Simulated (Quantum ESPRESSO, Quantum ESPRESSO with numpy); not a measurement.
# Sc2AsP (invented, CuAu-ordered zincblende type): deformation potentials from strained cells, part 2 of 2

Wanted: volume and shear deformation potentials of Sc2AsP (invented, CuAu-ordered zincblende type), with elastic constants from the same runs. The cell was relaxed beforehand at this level; its volume lies 26.8 % under that of the starting entry.

Quantum ESPRESSO 7.5; DFT PBEsol, scalar-relativistic, plane waves, GBRV ultrasoft pseudopotentials.

So far. Step 2 (Ground state): At this level the gap is 1.35 eV on the k-mesh of the self-consistent run, which can miss the band edges. Step 3 (Curvature at the band edges): The refined gap is 1.347 eV, within a few meV of the value on the ground-state mesh.

**14. Ground state of the strained cell: along z, -1 %**

The cell differs from the one that the last finished run ended in (c 5.988 → 5.870 Å).

Contents of relax.in:

```
 &control
    calculation='relax',
    prefix='x',
    outdir='./tmp',
    pseudo_dir='./pseudo',
    tprnfor=.true.,
    tstress=.true.,
    forc_conv_thr=1.5d-04,
    etot_conv_thr=1.0d-06,
    nstep=40,
 /
 &system
    ibrav=0,
    nat=4,
    ntyp=3,
    ecutwfc=40.0,
    ecutrho=240.0,
    occupations='fixed',
    nbnd=18,
 /
 &electrons
    conv_thr=1.0d-10,
    mixing_beta=0.7,
    electron_maxstep=100,
 /
 &ions
 /
ATOMIC_SPECIES
 P      30.9738  P.upf
 As     74.9216  As.upf
 Sc     44.9559  Sc.upf
CELL_PARAMETERS angstrom
     4.218539363    0.000000000    0.000000000
     0.000000000    4.218539363    0.000000000
     0.000000000    0.000000000    5.869524607
ATOMIC_POSITIONS crystal
 P      0.000000000   0.000000000   0.000000000
 As     0.500000000   0.500000000   0.500000000
 Sc     0.000000000   0.500000000   0.240185600
 Sc     0.500000000   0.000000000   0.759814400
K_POINTS automatic
 4 4 4 0 0 0
```

Launch:

```
OMP_NUM_THREADS=1 mpirun -n 4 pw.x -nk 4 -in relax.in > relax.out
```

Elapsed: 25 s, on 4 MPI ranks of Arm Neoverse V2, shared host; peak memory 0.16 GiB.

**15. Strained cell: along z, -1 %**

Contents of bands.in:

```
 &control
  verbosity = 'high'
    calculation='bands',
    prefix='x',
    outdir='./tmp',
    pseudo_dir='./pseudo',
 /
 &system
  nbnd = 24
    ibrav=0,
    nat=4,
    ntyp=3,
    ecutwfc=40.0,
    ecutrho=240.0,
    occupations='fixed',
 /
 &electrons
  diago_full_acc = .true.
  diago_thr_init = 1.0d-9
    conv_thr=1.0d-10,
    mixing_beta=0.7,
    electron_maxstep=100,
 /
 ATOMIC_SPECIES
 P      30.9738  P.upf
 As     74.9216  As.upf
 Sc     44.9559  Sc.upf
CELL_PARAMETERS angstrom
     4.218539363    0.000000000    0.000000000
     0.000000000    4.218539363    0.000000000
     0.000000000    0.000000000    5.869524607
ATOMIC_POSITIONS crystal
 P      0.000000000   0.000000000   0.000000000
 As     0.500000000   0.500000000   0.500000000
 Sc     0.000000000   0.500000000   0.240037757
 Sc     0.500000000   0.000000000   0.759962243
K_POINTS crystal
 3
   0.500000000  0.500000000  0.000000000 1
   0.000000000  0.000000000  0.000000000 1
   0.000000000  0.000000000  0.000000000 1
```

Launch:

```
OMP_NUM_THREADS=1 mpirun -n 4 pw.x -nk 4 -in bands.in > bands.out
```

The job ended after 2.4 s (4 MPI ranks; peak memory 0.16 GiB; 9.3 s of CPU time).

From the highest filled level of the list; bands 1 to 16 are filled. Levels at the listed points:

| k1 | k2 | k3 | band 14 (eV) | band 15 (eV) | band 16 (eV) | band 17 (eV) | band 18 (eV) | band 19 (eV) |
| --- | --- | --- | --- | --- | --- | --- | --- | --- |
| 0.5 | 0.5 | 0 | -0.0232 | -0.0023 | 0 | 1.339 | 1.529 | 3.078 |
| 0 | 0 | 0 | -0.555 | -0.0182 | -0.0182 | 1.463 | 2.775 | 2.869 |
| 0 | 0 | 0 | -0.555 | -0.0182 | -0.0182 | 1.463 | 2.775 | 2.869 |

**16. Deformation potentials**

Levels of different cells share no zero. Differences between bands need none; single edges are taken against the potential at the nuclei and a deep semicore band.

This step: DFT PBEsol, scalar-relativistic, plane waves, GBRV ultrasoft pseudopotentials (Quantum ESPRESSO with numpy post-processing).

This step gave:

| Quantity | Value |
| --- | --- |
| modulus for uniform scaling (Voigt) | 63.2 GPa |
| conduction volume potential | 4.386 eV, from the deepest semicore band |
| valence volume potential | 3.395 eV, from the deepest semicore band |
| longitudinal constants | 74.8, 74.8, 65.4 GPa, along x, y and z of the run's Cartesian frame, ions relaxed |
| effective acoustic potentials | 4.6, 5.21 eV, electrons and holes, as the scattering model takes them: the volume part, with a shear part where a uniaxial potential or b and d were obtained; below cubic symmetry the r.m.s. over the strain directions that were run, each counted once |
| bulk modulus | 63 GPa |
| volume deformation potential of the gap | 0.991 eV, dE_gap/dlnV |
| pressure coefficient of the gap | -9.3 meV/GPa |

Central differences at +-0.01; hydro per unit volume strain; mean over a degenerate set; potential at the nuclei: smooth potential under a Gaussian of 0.2 Å, mean over atoms; neither reference gives absolute potentials. Deformation, by row:

| strain | band | point | kx (Å⁻¹) | ky (Å⁻¹) | kz (Å⁻¹) | dE/d(strain), from the electrostatic potential at the nuclei (eV) | the same from the deepest semicore band (eV) | lowest branch less the mean (eV) | highest branch less the mean (eV) |
| --- | --- | --- | --- | --- | --- | --- | --- | --- | --- |
| hydro | conduction | M | -0.745 | -0.745 | 0 | 3.715 | 4.386 | - | - |
| hydro | conduction | Γ | 0 | 0 | 0 | 3.64 | 4.311 | - | - |
| hydro | valence | Γ | 0 | 0 | 0 | 2.724 | 3.395 | 0 | 0 |
| xx | conduction | M | -0.745 | -0.745 | 0 | 3.378 | 4.052 | - | - |
| xx | conduction | Γ | 0 | 0 | 0 | 4.482 | 5.156 | - | - |
| xx | valence | Γ | 0 | 0 | 0 | 1.368 | 2.042 | -3.601 | 3.601 |
| zz | conduction | M | -0.745 | -0.745 | 0 | 4.41 | 5.089 | - | - |
| zz | conduction | Γ | 0 | 0 | 0 | 1.963 | 2.641 | - | - |
| zz | valence | Γ | 0 | 0 | 0 | 5.417 | 6.095 | 0 | 0 |

One per cent more volume, by uniform scaling, moves the gap of 1.35 eV by +10 meV.

**17. Outcome**

```
modulus for uniform scaling (Voigt)     : 63.2 GPa
conduction volume potential             : 4.386 eV, from the deepest semicore band
valence volume potential                : 3.395 eV, from the deepest semicore band
longitudinal constants                  : 74.8, 74.8, 65.4 GPa, along x, y and z of the run's Cartesian frame, ions relaxed
effective acoustic potentials           : 4.6, 5.21 eV, electrons and holes, as the scattering model takes them: the volume part, with a shear part where a uniaxial potential or b and d were obtained; below cubic symmetry the r.m.s. over the strain directions that were run, each counted once
bulk modulus                            : 63 GPa
volume deformation potential of the gap : 0.991 eV, dE_gap/dlnV
pressure coefficient of the gap         : -9.3 meV/GPa
```

**Reading.** The gap changes by 0.99 eV per unit of uniform volume strain, and by -9 meV per GPa of hydrostatic pressure. Uniform shrinking of the cell narrows the gap. Pressure strains the axes unevenly, so the pressure coefficient follows from the strain along each axis and is not the volume potential over the bulk modulus. Differences between bands need no reference. Shifts of a single edge depend on the reference, and neither one used here is absolute. Spin–orbit coupling is left out, which can shift and split bands of the heavier elements. The structure was built on a prototype and is not known to exist; its stability against other structures was not tested. Below cubic symmetry pressure strains the axes unequally, so the pressure coefficient is built from the potentials along the axes and differs from −a/B.

[Launcher and loader lines and one remark on files are left out of these logs.]

[Logs are printed without paths, hosts, clocks, repeated set-up lines and the standing remarks that a program may print on its own settings, such as how far it seeks lower states.]

[Hosts, paths, dates, database ids (printed as entryN), source tags and the programs' standing remarks are cut or masked in the printed files.]
